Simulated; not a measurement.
# H2O on Nb(110), hollow start, 2x2 cell: work function, bands and core levels, part 4 of 6

Wanted: core-level shifts and unfolded surface bands for H2O on Nb(110), hollow start, 2x2 cell.

DFT, PBE, plane-wave PAW, default files, scalar-relativistic.

So far, work function, upper face (eV): step 2 (the clean face) 4.48; step 3 (relaxation) 3.43.

## (4) Layer-resolved bands, DOS and potential (continued)

Sums over each group's atoms; a table of it gives point samples, which can step over narrow peaks. DOS of the group against E, zero at the Fermi level; 7 of 15 lines; values in states/eV:

```csv
E (eV),other layers: Nb 4d,layer 1: Nb 4d,layer 2: Nb 4d,layer 3: Nb 4d,adsorbate: O 2p,other layers: Nb 5s,layer 1: Nb 5s
-24,0,0,0,0,0,0,0
-23,0,0.0286,9.0e-5,0,0.0889,1.7e-6,0.0190
-22,0,0,0,0,0,0,0
-21,0,0,0,0,0,0,0
-20,0,0,0,0,0,0,0
-19,0,0,0,0,0,0,0
-18,0,0,0,0,0,0,0
-17,0,0,0,0,0,0,0
-16,0,0,0,0,0,0,0
-15,0,0,0,0,0,0,0
-14,0,0,0,0,0,0,0
-13,0,0,0,0,0,0,0
-12,0,0,0,0,0,0,0
-11,0,5.0e-4,0,0,0.0502,0,3.5e-5
-10,0,9.4e-6,0,0,9.4e-4,0,0
-9,0,0,0,0,0,0,0
-8,0,0,0,0,0,0,0
-7,0,0.0438,4.9e-4,1.6e-5,0.973,2.4e-6,0.0250
-6,0,0.00206,1.3e-4,9.2e-6,0.0416,7.9e-4,0.00559
-5,0.00466,0.0110,0.00322,0.00235,0.0810,0.146,0.0927
-4,0.0824,0.103,0.0891,0.0792,0.0270,0.512,0.476
-3,2.09,2.46,4.17,3.80,0.0269,0.905,0.891
-2,3.14,3.11,3.00,3.11,0.0199,0.325,0.306
-1,6.62,6.44,4.85,5.08,0.0466,0.277,0.335
0,5.34,5.51,4.00,4.20,0.0474,0.797,0.776
1,3.54,3.40,1.97,2.22,0.0369,0.529,0.457
```

Simulated valence spectra by photon energy, shown to 13 eV, since a deeper line would dwarf them at some energies; the 100 % can be that line's tail at the edge; this run's widths, added to any smearing of the DOS itself: Gaussian 0.35 eV, Lorentzian 0.2 eV plus 0.08 an eV of depth. Table of intensity by binding energy, zero at the Fermi level; values in % of the maximum within 13 eV:

```csv
binding energy (eV),21.2 eV,100 eV,1486.7 eV,8047.8 eV
-1,3.21,1.04,3.42,4.23
0,48.2,6.56,49.3,54.2
1,95.4,9.84,95.7,83.6
2,63.7,7.19,64.9,65.8
3,51.1,9.94,55.6,93.6
4,9.83,11.0,12.8,45.6
5,6.31,41.6,4.69,20.5
6,6.58,55.8,2.67,7.56
7,7.60,71.2,2.88,5.85
8,3.29,28.7,1.54,3.42
9,1.69,12.0,0.937,2.38
10,4.22,30.4,0.972,2.30
11,5.26,38.1,1.00,2.35
12,-,8.58,0.796,2.37
```

Maxima picked by a test of local sharpness, so broad peaks and shoulders can be missing; peaks within 0.45 eV of a curve's cut are left out. Valence peaks, by row:

```csv
photon energy (eV),binding energy (eV),height (% of the maximum within 13 eV),main shell,its share (%)
21.2,10.6,7.513,O 2p,67.44
21.2,7.25,9.13,O 2p,82.8
21.2,5.55,11.34,O 2p,82.37
21.2,2.45,67.44,Nb 4d,99.18
21.2,1.3,100,Nb 4d,99.45
100,22.8,34.09,O 2s,93.1
100,10.6,54.71,O 2p,96.25
100,7.25,87.56,O 2p,89.71
100,5.55,100,O 2p,97.07
100,0.5,12.07,O 2p,35
1487,22.9,8.693,O 2s,61.64
1487,2.45,70.65,Nb 4d,92.88
1487,1.3,100,Nb 4d,97.86
8048,23.05,22.83,Nb 4p,56.58
8048,7.25,6.336,O 2s,42.22
8048,2.7,96.38,Nb 5s,58.23
8048,0.45,100,Nb 4d,55.59
```

From the Fermi level. The planar mean, electrostatic potential by z:

```csv
z (Å),"planar mean, electrostatic potential (eV)"
0.0,3.77
0.5,4.00
1.0,4.24
1.5,4.47
2.0,4.54
2.5,4.54
3.0,4.54
3.5,4.53
4.0,4.52
4.5,4.47
5.0,4.31
5.5,3.84
6.0,2.44
6.5,-1.61
7.0,-13.3
7.5,-21.5
8.0,-12.9
8.5,-1.91
9.0,-4.14
9.5,-17.0
10.0,-20.3
10.5,-8.37
11.0,-1.14
11.5,-7.74
12.0,-20.1
12.5,-17.6
13.0,-4.89
13.5,-2.98
14.0,-14.5
14.5,-21.2
15.0,-11.7
15.5,-1.07
16.0,2.37
16.5,1.92
17.0,-0.389
17.5,1.88
18.0,3.16
18.5,3.36
19.0,3.40
19.5,3.42
20.0,3.42
20.5,3.42
21.0,3.42
21.5,3.42
22.0,3.42
22.5,3.42
23.0,3.43
23.5,3.66
```

The intensity has structure finer than the step of the table below, so its rows give means over 1 eV, whole bins alone (the curve runs from -30.0 to 1.43 eV). Peaks (eV: height): O K -10.6: 55.4, -7.3: 81.5, -5.6: 99.7; O K, E along x -10.6: 161; O K, E along y -7.3: 178, -5.6: 74.9; O K, E along z -5.6: 222; Nb L-beta2 -1.2: 100.0.

Shapes are the site's partial DOS without matrix elements, which overweights lines from ligand s bands. Intensity against emission energy less the core level's binding energy, zero at the Fermi level; means over each step; values in % of the unpolarised maximum:

```csv
emission energy less the core level's binding energy (eV),O K,"O K, E along x","O K, E along y","O K, E along z",Nb L-beta2
-29,0.132,0.140,0.180,0.0766,0.261
-28,0.157,0.157,0.229,0.0834,0.248
-27,0.194,0.177,0.311,0.0926,0.245
-26,0.258,0.201,0.468,0.106,0.253
-25,0.397,0.230,0.835,0.126,0.270
-24,0.773,0.267,1.88,0.169,0.295
-23,1.38,0.314,3.58,0.234,0.325
-22,1.05,0.369,2.57,0.220,0.349
-21,0.599,0.440,1.16,0.197,0.375
-20,0.475,0.538,0.679,0.207,0.410
-19,0.476,0.673,0.524,0.232,0.454
-18,0.540,0.867,0.484,0.268,0.509
-17,0.660,1.16,0.502,0.318,0.576
-16,0.859,1.63,0.564,0.384,0.659
-15,1.20,2.46,0.675,0.475,0.762
-14,1.86,4.13,0.853,0.604,0.893
-13,3.44,8.38,1.14,0.796,1.06
-12,9.33,25.2,1.66,1.10,1.29
-11,38.8,112,2.74,1.64,1.60
-10,33.5,92.8,4.88,2.73,2.01
-9,12.7,20.1,12.2,5.82,2.63
-8,33.8,7.43,68.9,25.0,3.62
-7,63.4,4.01,132,53.8,5.23
-6,64.2,2.35,59.2,131,8.19
-5,50.7,1.57,37.9,113,14.8
-4,9.37,1.17,7.66,19.3,31.8
-3,4.82,1.05,4.25,9.16,62.7
-2,3.47,1.15,3.90,5.38,88.7
-1,4.17,1.83,5.42,5.24,96.8
0,2.65,1.37,3.00,3.37,64.7
```

Shapes are the site's partial DOS without matrix elements, which overweights lines from ligand s bands. Emission peaks, by row:

```csv
line,energy (eV),height (%)
O K,-10.6,55.45
O K,-7.25,81.58
O K,-5.55,100
"O K, E along x",-10.6,161
"O K, E along y",-7.25,178.2
"O K, E along y",-5.6,74.93
"O K, E along z",-7.25,61.96
"O K, E along z",-5.55,223.2
Nb L-beta2,-1.2,100
```

Recipe: projected DOS times atomic cross section and asymmetry factor (linear light, 10° from the polarisation), occupied states only, Fermi edge at 300 K, a Lorentzian width of 0.2 eV growing by 0.08 eV per eV of binding energy, and a resolution of 0.35 eV. Each atom is damped by exp[−depth/(λ cos θ)], θ = 45° from the normal, λ from the universal curve. Curves are cut 10 eV under the photon energy, above any shell that the free atom's threshold puts out of reach, or at the lower edge of the window: 11.2 eV at 21.2 eV, 30 eV at 100 eV, 30 eV at 1486.7 eV and 30 eV at 8047.8 eV. A star in tables and legends marks shells that hold the states left over by the projection (0.8 % of the filled ones), a stand-in for orbitals that the files don't project on. Matrix elements of the solid and inelastic losses aren't modelled, nor non-dipole terms, which matter above 3 keV.

Share of each shell in the spectrum's area (%), by photon energy:

```csv
shell,21.2 eV,100 eV,1486.7 eV,8047.8 eV
H 1s,1.6,1.3,0.0,0.0
O 2s,0.0,23.9,3.7,3.1
O 2p,9.5,67.7,0.4,0.0
Nb 5s,0.1,2.2,3.7,17.3
Nb 4p,0.0,2.7,38.3,64.4
Nb 4d,88.7,2.2,53.6,14.9
```

The window's lower edge cuts through Nb 4p, so the shares at energies that reach it are artefacts of the cut.

Cross sections used, in Mb an electron:

```csv
shell,21.2 eV,100 eV,1486.7 eV,8047.8 eV
H 1s,1.9,0.019,3.0e-6,9.6e-9
O 2s,-,0.26,9.4e-4,7.3e-6
O 2p,2.7,0.29,6.3e-5,9.4e-8
Nb 5s,0.024,0.014,2.0e-4,7.0e-6
Nb 4p,-,0.070,0.0026,4.0e-5
Nb 4d,5.1,0.023,6.5e-4,1.8e-6
```

Regions along c: top from 13.3 to 21.1 Å, middle from 10.4 to 13.3 Å, bottom from 3.5 to 10.4 Å.

States with weight above 0.08 nearest the zero at Γ of the zone, within the window kept, -7.3 to 1.7 eV (levels that the program groups as degenerate share a row):

```csv
E (eV),"weight, total","weight, top","weight, middle","weight, bottom"
-1.24,0.99,0.29,0.09,0.61
-0.55,0.99,0.29,0.17,0.53
-0.54,0.84,0.51,0.10,0.22
-0.34,0.95,0.18,0.05,0.72
0.08,0.91,0.14,0.38,0.38
0.15,0.09,0.01,0.04,0.03
0.20,0.93,0.07,0.42,0.45
0.30,0.25,0.14,0.09,0.02
0.56,0.85,0.26,0.23,0.36
0.60,0.98,0.20,0.47,0.31
```

States with weight above 0.08 nearest the zero at (0,½) of the zone, within the window kept, -7.3 to 1.7 eV (levels that the program groups as degenerate share a row):

```csv
E (eV),"weight, total","weight, top","weight, middle","weight, bottom"
-2.86,0.99,0.33,0.17,0.50
-2.40,0.96,0.28,0.18,0.50
-1.40,0.08,0.02,0.04,0.02
-1.34,0.86,0.15,0.43,0.28
-0.67,0.98,0.27,0.32,0.40
-0.12,0.98,0.29,0.15,0.54
1.50,0.15,0.06,0.03,0.06
1.54,0.72,0.23,0.15,0.34
1.67,0.18,0.06,0.03,0.09
1.69,0.26,0.10,0.05,0.11
```

The largest force component on a free atom is 0.079 eV/Å, so the geometry isn't quite at rest for these settings. At the Fermi level the DOS is 22.05 states/eV a cell, and on the broadened curves Nb 4d holds 84 % of the total there.

## (5) Core holes

XPS shifts tell sites apart. Each chosen atom gets a core hole in a self-consistent pass of its own.

File input.yaml:

```yaml
crystal:
  lattice:
    - [6.62, 0.0, 0.0]
    - [3.31, 4.6810468915, 0.0]
    - [0.0, 0.0, 23.7215703372]
  atoms:
    - { symbol: H, position: [0.0389270325, 0.6474116922, 0.7217326499] }
    - { symbol: H, position: [-0.1908299535, 0.634342023, 0.7211219062] }
    - { symbol: O_h, position: [-0.0117491372, 0.5196214624, 0.7143918494] }
    - { symbol: Nb, position: [9.71824e-05, 0.0004528462, 0.6066145922] }
    - { symbol: Nb_h, position: [0.4991633636, 0.0006052894, 0.6066316084] }
    - { symbol: Nb, position: [0.0012644689, 0.4974057842, 0.6147209763] }
    - { symbol: Nb_h, position: [0.4985009882, 0.5026316474, 0.607190178] }
    - { symbol: Nb, position: [0.7487569721, 0.5003148754, 0.5139775822] }
    - { symbol: Nb, position: [0.250955559, 0.5002817148, 0.5139389449] }
    - { symbol: Nb, position: [0.7519166081, -0.0039191322, 0.513445162] }
    - { symbol: Nb, position: [0.2481211817, 0.0037129034, 0.5132610738] }
    - { symbol: Nb_h, position: [0.0, 0.0, 0.414834402] }
    - { symbol: Nb, position: [0.5, 0.0, 0.414834402] }
    - { symbol: Nb, position: [0.0, 0.5, 0.414834402] }
    - { symbol: Nb, position: [0.5, 0.5, 0.414834402] }
    - { symbol: Nb, position: [0.75, 0.5, 0.316167939] }
    - { symbol: Nb, position: [0.25, 0.5, 0.316167939] }
    - { symbol: Nb, position: [0.75, 0.0, 0.316167939] }
    - { symbol: Nb, position: [0.25, 0.0, 0.316167939] }
kpoints:
  mp_grid: { grid: [8, 8, 1] }
scf:
  occupations: { method: fermi_dirac, width: 0.05 }
  n_extra_bands: 15
hamiltonian:
  xc: pbe
  pseudopotentials: { kind: paw }
output:
  forces: true
  write_potential: true
  volumetric_format: []
  core_levels:
    shells: { O_h: "1s", Nb_h: "3d" }
    counted_from: fermi_level
    add_spin: false
efield:
  axis: 3
  dipole_correction: true
```

Launch:

```console
$ dft run input.yaml --threads 8 --pin off --max-ram 20480MiB --backend cpu --events-out ev --progress --plain --runs-dir out
```

Numbers of over 12 decimals in the logs are rounded to 6 here.

What it wrote:

```text
[...]
Crystal: 19 atoms, lattice volume = 735.097 Å³
Basis set: ecut = 420 eV, 14383 PW (Γ), exchange–correlation on 90×80×320 points (8 copies of the dense FFT grid, shifted against one another)
Bands: 123, of which v1, the nominal top of the filled ones, is band 108 counted from 1 (107 counted from 0)
Symmetry: 1 space group operations
[...]
k-points: 34 of 64 (time reversal used)
[...]
SCF iter   1: F=—  HF=-73428.522031 eV  |F-HF|=—  |Δ(HF+E_count)|=         —  Δρ=8.54e-3  dr2=1.13e1  ethr=1.77e-3  p=0.270 e·Å  D=6.64e-2 V/Å  ΔV_dip=-1.57 eV  dr2_dipole=3.12e0  V_vac-E_F(+/−)=3.37/4.94 eV  ⟨swp⟩=9.2  Hψ=17918  notcnv=0  defer=1
[...]
SCF iter   9: F=-73428.213815 eV  HF=-73428.213815 eV  |F-HF|=1.62e-9  |Δ(HF+E_count)|=   6.09e-8  Δρ=8.61e-7  dr2=1.21e-8  ethr=4.63e-11  p=0.191 e·Å  D=4.70e-2 V/Å  ΔV_dip=-1.12 eV  dr2_dipole=1.65e-10  V_vac-E_F(+/−)=3.42/4.54 eV  ⟨swp⟩=21.5  Hψ=33658  notcnv=0
[...]
SCF 1 converged in 9 iterations: F = -73428.213815 eV  dr2 = 1.21e-8
[...]
── core hole 1/4: 1s of O_h 2 ──
── 1s of O_h 2: 532.522 eV over the cell without the hole, in 13 iterations ──
── core hole 2/4: 3d of Nb_h 4 ──
── 3d of Nb_h 4: 201.534 eV over the cell without the hole, in 11 iterations ──
── core hole 3/4: 3d of Nb_h 6 ──
── 3d of Nb_h 6: 201.507 eV over the cell without the hole, in 11 iterations ──
── core hole 4/4: 3d of Nb_h 11 ──
── 3d of Nb_h 11: 201.422 eV over the cell without the hole, in 11 iterations ──
SCF converged after 9 iterations
Free energy (F): -73428.213815 eV
[...]
Internal energy: -73428.035370 eV  (E = F + TS)
E sigma→0 (E₀):  -73428.124592 eV
Entropy (-TS):   -0.178445 eV (-9.392 meV/atom)
Fermi energy:    4.938665 eV
Dipole field:    D = 0.047040 V/Å  (p = 0.191096 e·Å, saw-weighted, corrected)
Work function:   Φ+ = 3.4210 eV   Φ− = 4.5366 eV
[...]
--- Forces (eV/Å), atoms counted from 1 ---
  atom   1  H       -0.00328520    -0.01414040    -0.00244282
  atom   2  H       -0.01414581    -0.00300511     0.00061990
  atom   3  O_h      0.01514786     0.01696773     0.00154284
  atom   4  Nb      -0.00128666     0.00431847    -0.00321100
  atom   5  Nb_h     0.00094360     0.00138721    -0.00093143
  atom   6  Nb       0.00321271    -0.00486176    -0.01316147
  atom   7  Nb_h     0.00144458    -0.01174429    -0.07904364
  atom   8  Nb      -0.00073052    -0.00692405     0.03522276
  atom   9  Nb      -0.00340728    -0.00667571     0.03750658
  atom  10  Nb       0.00103241     0.01286025     0.02857130
  atom  11  Nb       0.00060064     0.00292204     0.02370873
  atom  12  Nb_h    -0.01027869     0.00389381    -0.42119380
  atom  13  Nb       0.00925217     0.00354468    -0.42129477
  atom  14  Nb       0.00012501    -0.00113949    -0.39439369
  atom  15  Nb       0.00187223     0.00338887    -0.52921547
  atom  16  Nb      -0.02803405     0.00118542     0.45840982
  atom  17  Nb       0.02706444     0.00105331     0.45805714
  atom  18  Nb       0.00005839    -0.04258143     0.41691568
  atom  19  Nb       0.00041468     0.03954126     0.40433019
  max |Σ_I F_I| component: 9.17e-6 eV/Å
--- Band table (eV; the first three rows and the last of 34) ---
  k-point 0: bands = [... 104 lower, 5.1104, 5.1306, 5.1401, 5.2355, 5.5008, 5.5347, 6.4342, 6.4761, ... 11 higher]
  k-point 1: bands = [... 104 lower, 5.1126, 5.1190, 5.1847, 5.2119, 5.3784, 5.4527, 6.0189, 6.0499, ... 11 higher]
  k-point 2: bands = [... 104 lower, 4.9841, 5.0066, 5.0082, 5.0771, 5.2916, 5.3023, 5.3972, 5.4835, ... 11 higher]
  k-point 33: bands = [... 104 lower, 4.5326, 4.5732, 4.6071, 4.6427, 4.6929, 4.7039, 5.0398, 5.1530, ... 11 higher]
--- Core levels from the Fermi level (as output.core_levels.counted_from types it; a hole's nearest image at 5.7 Å) ---
  the holes have no spin, as output.core_levels.add_spin types it
  atom         alike  shell      binding/eV   shift/eV difference/eV images/eV   SCF
  O_h 2            1     1s         532.522     +0.000       532.522         –    13
  Nb_h 4           1     3d         201.534     +0.000       201.534         –    11
  Nb_h 6           1     3d         201.507     -0.026       201.507         –    11
  Nb_h 11          1     3d         201.422     -0.111       201.422         –    11
  the dataset of O_h with a 1s hole: scattering error 0.001 eV (0.001 eV in the local channel); free atom: scalar-relativistic, large and small components
  the dataset of Nb_h with a 3d hole: scattering error 0.003 eV; free atom: scalar-relativistic, large and small components
  the two lines of Nb_h's 3d: 3d3/2 +1.656 eV and 3d5/2 -1.104 eV off its levels, 2 : 3 in strength
```

Wall time 3 min (8 threads of Intel Xeon 6975P-C (Granite Rapids), shared host); peak memory 4.9 GiB.

Levels are total-energy differences with one electron taken from the core. The electron goes to the Fermi level, so the difference is a binding energy from E_F. The hole's nearest image is 5.7 Å away, and the holes carry no spin, so absolute levels are rough.

```csv
atom,region,shell,level (eV),shift (eV),"potential at nucleus, shift (V)",j lines (eV),doubts
O3,adsorbate,1s,532.52,-,+0.00,-,-
Nb5,layer 1,3d,201.53,+0.11,+0.34,203.19 / 200.43,-
Nb7,layer 1,3d,201.51,+0.08,+0.32,203.16 / 200.40,-
Nb12,layer 3,3d,201.42,+0.00,+0.00,203.08 / 200.32,-
```

Levels of p, d and f shells are means over their two j lines, weighted by degeneracy; the splitting comes from the atom's own solve. Shifts count from the last listed atom of each element. A higher potential at the nucleus binds core electrons more tightly, so that column is a rough initial-state shift.

The Nb 3d lines of the listed atoms alone (other atoms of the cell aren't counted), as Gaussians 0.5 eV wide, no depth weighting. Intensity against Nb 3d level; read off at these points:

```csv
Nb 3d level (eV),intensity (%)
199.250,1.4e-4
199.500,0.0274
199.750,1.47
200.000,21.3
200.250,82.7
200.390,100.0
200.500,86.7
200.750,24.3
201.000,1.79
201.250,0.0337
201.500,1.7e-4
201.750,0
202.000,0
202.250,0.0150
202.500,0.849
202.750,13.0
203.000,53.5
203.142,66.7
203.250,59.3
203.500,17.6
203.750,1.37
204.000,0.0276
204.250,1.4e-4
```

[end of part 4 of 6]

[Logs are printed without paths, hosts, clocks, repeated set-up lines and the standing remarks that a program may print on its own settings, such as how far it seeks lower states.]

[Hosts, paths, dates, database ids (printed as entryN), source tags and the programs' standing remarks are cut or masked in the printed files.]

[Maps of the electrostatic potential energy from the program leave out the sawtooth potential of an applied field or a dipole correction, so their vacuum need not be flat; work functions include it.]
